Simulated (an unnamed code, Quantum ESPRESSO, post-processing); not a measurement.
Entries from a set of simulations; values are calculated unless marked as measured.

```cif
data_mo
_symmetry_space_group_name_H-M 'P 1'
_symmetry_Int_Tables_number 1
_cell_length_a 7.5000
_cell_length_b 7.5000
_cell_length_c 33.6375
_cell_angle_alpha 90.000
_cell_angle_beta 90.000
_cell_angle_gamma 90.000
_cell_volume 1892.11
loop_
_atom_site_label
_atom_site_type_symbol
_atom_site_fract_x
_atom_site_fract_y
_atom_site_fract_z
_atom_site_occupancy
Mo1 Mo 0.50000 0.50000 0.00000 1
Mo2 Mo 0.50000 0.50000 0.06689 1
Mo3 Mo 0.50000 0.50000 0.13378 1
Mo4 Mo 0.50000 0.50000 0.20067 1
Mo5 Mo 0.50000 0.50000 0.26756 1
Mo6 Mo 0.50000 0.50000 0.33445 1
Mo7 Mo 0.50000 0.50000 0.40134 1
Mo8 Mo 0.56667 0.50000 0.46656 1
Mo9 Mo 0.50000 0.50000 0.53177 1
Mo10 Mo 0.50000 0.50000 0.59866 1
Mo11 Mo 0.50000 0.50000 0.66555 1
Mo12 Mo 0.50000 0.50000 0.73244 1
Mo13 Mo 0.50000 0.50000 0.79933 1
Mo14 Mo 0.50000 0.50000 0.86622 1
Mo15 Mo 0.50000 0.50000 0.93311 1
_calc_subject 'Ballistic transmission: Mo chain with one atom pushed 0.5 Å aside at constant bond length'
_calc_method 'plane-wave DFT, LDA, GBRV ultrasoft pseudopotentials (and 3 further levels or steps)'
_calc_program 'Quantum ESPRESSO 7.5, the unnamed code and post-processing'
_calc_settings_of_one_run 'cutoff 34 Ry, smearing, Marzari-Vanderbilt smearing, smearing width 0.01 Ry, SCF threshold 1.00e-7 Ry, gbrv-lda-1.5 potentials, 1×1×3 k-mesh, mpi ranks 4, pools 1, omp threads 1'
_calc_notes 'The geometry is as built, not relaxed, and the leads are short. The chain ran without spin polarisation; chains of d metals can be magnetic.'
_calc_conductance_from_t_at_the_fermi_level_a_cell '5.95 G₀'
_calc_lead_channels_per_spin '6.00'
_calc_the_same_conductance_by_dft '5.95 G₀'
```

Measured cost of this study's runs, whether or not they are used above (LDA, Mo, 15 atoms), on shared hosts:

| program | run | k-mesh | cutoff | hardware | wall time |
| --- | --- | --- | --- | --- | --- |
| unnamed code | SCF and transmission | 1×1×4 | 420 eV | 4 threads of Arm Neoverse V2 | 54 s |

Each time is that of one step. Some steps read the files of earlier runs, which need not all be listed here.

[Logs are printed without paths, hosts, clocks, repeated set-up lines and the standing remarks that a program may print on its own settings, such as how far it seeks lower states.]

[Hosts, paths, dates, database ids (printed as entryN), source tags and the programs' standing remarks are cut or masked in the printed files.]

[Maps of the electrostatic potential energy from the unnamed code leave out the sawtooth potential of an applied field or a dipole correction, so their vacuum need not be flat; planar profiles and work functions include it.]
